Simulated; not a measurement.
**EuSn2Pb2: relaxing a made-up structure**

The structure is tetragonal, space group I4/mmm (No. 139). Conventional cell: a = 4.671 Å, b = 4.671 Å, c = 14.522 Å, α = 90.00°, β = 90.00°, γ = 90.00°. Nearest to Pb lie 4 Sn at 3.23 Å and 4 Pb at 3.30 Å. Nearest to Eu lie 8 Sn at 3.59 Å. Sn has 1 Sn at 2.81 Å and 4 Pb at 3.23 Å and 4 Eu at 3.59 Å nearest. Farther neighbours are not listed.

```xyz
5
Lattice="-2.3355 2.3355 7.2612 2.3355 -2.3355 7.2612 2.3355 2.3355 -7.2612" Properties=species:S:1:pos:R:3 pbc="T T T"
Pb    2.3355    0.0000    3.6306
Pb    0.0000    2.3355    3.6306
Eu    0.0000    0.0000    0.0000
Sn    0.0000    0.0000    8.6652
Sn    0.0000    0.0000    5.8572
```

```yaml
method: DFT, PBEsol, plane-wave PAW, default files, scalar-relativistic, ferromagnetic start, cell and ions relaxed at zero pressure (and 1 further level or step)
program: unnamed code
settings_of_one_run: cutoff 420 eV, 8×8×8 k-mesh, Fermi-Dirac occupations, smearing width 0.05 eV, collinear spin, starting moments 0 0 7 0 0 μB
cost: 2 runs, 2.6 min in all on 4 threads of Intel Xeon Platinum 8488C (Sapphire Rapids), shared host (the runs of this entry)
notes: The run is spin-polarised, with a total moment of 7.06 μB a cell (absolute 7.13). The f shell may be open and has no Hubbard U, so its place in energy and the volume are uncertain. Bands cross the Fermi level, so it is a metal or semimetal at this level. Spin-orbit coupling is left out, which can matter for elements this heavy.
space_group_relaxed: I4/mmm
conventional_cell: a = 4.671, b = 4.671, c = 14.522 Å; α = 90.0°, β = 90.0°, γ = 90.0°
volume_per_atom: 31.68 Å³ (guess 29.42)
total_moment: 7.06 μB in the cell of 5 atoms
```

EuSn2Pb2 relaxes to I4/mmm with a = 4.671, b = 4.671 and c = 14.522 Å. The guessed volume was 7 % too small.

[Logs are printed without paths, hosts, clocks, repeated set-up lines and the standing remarks that a program may print on its own settings, such as how far it seeks lower states.]

[Hosts, paths, dates, database ids (printed as entryN), source tags and the programs' standing remarks are cut or masked in the printed files.]
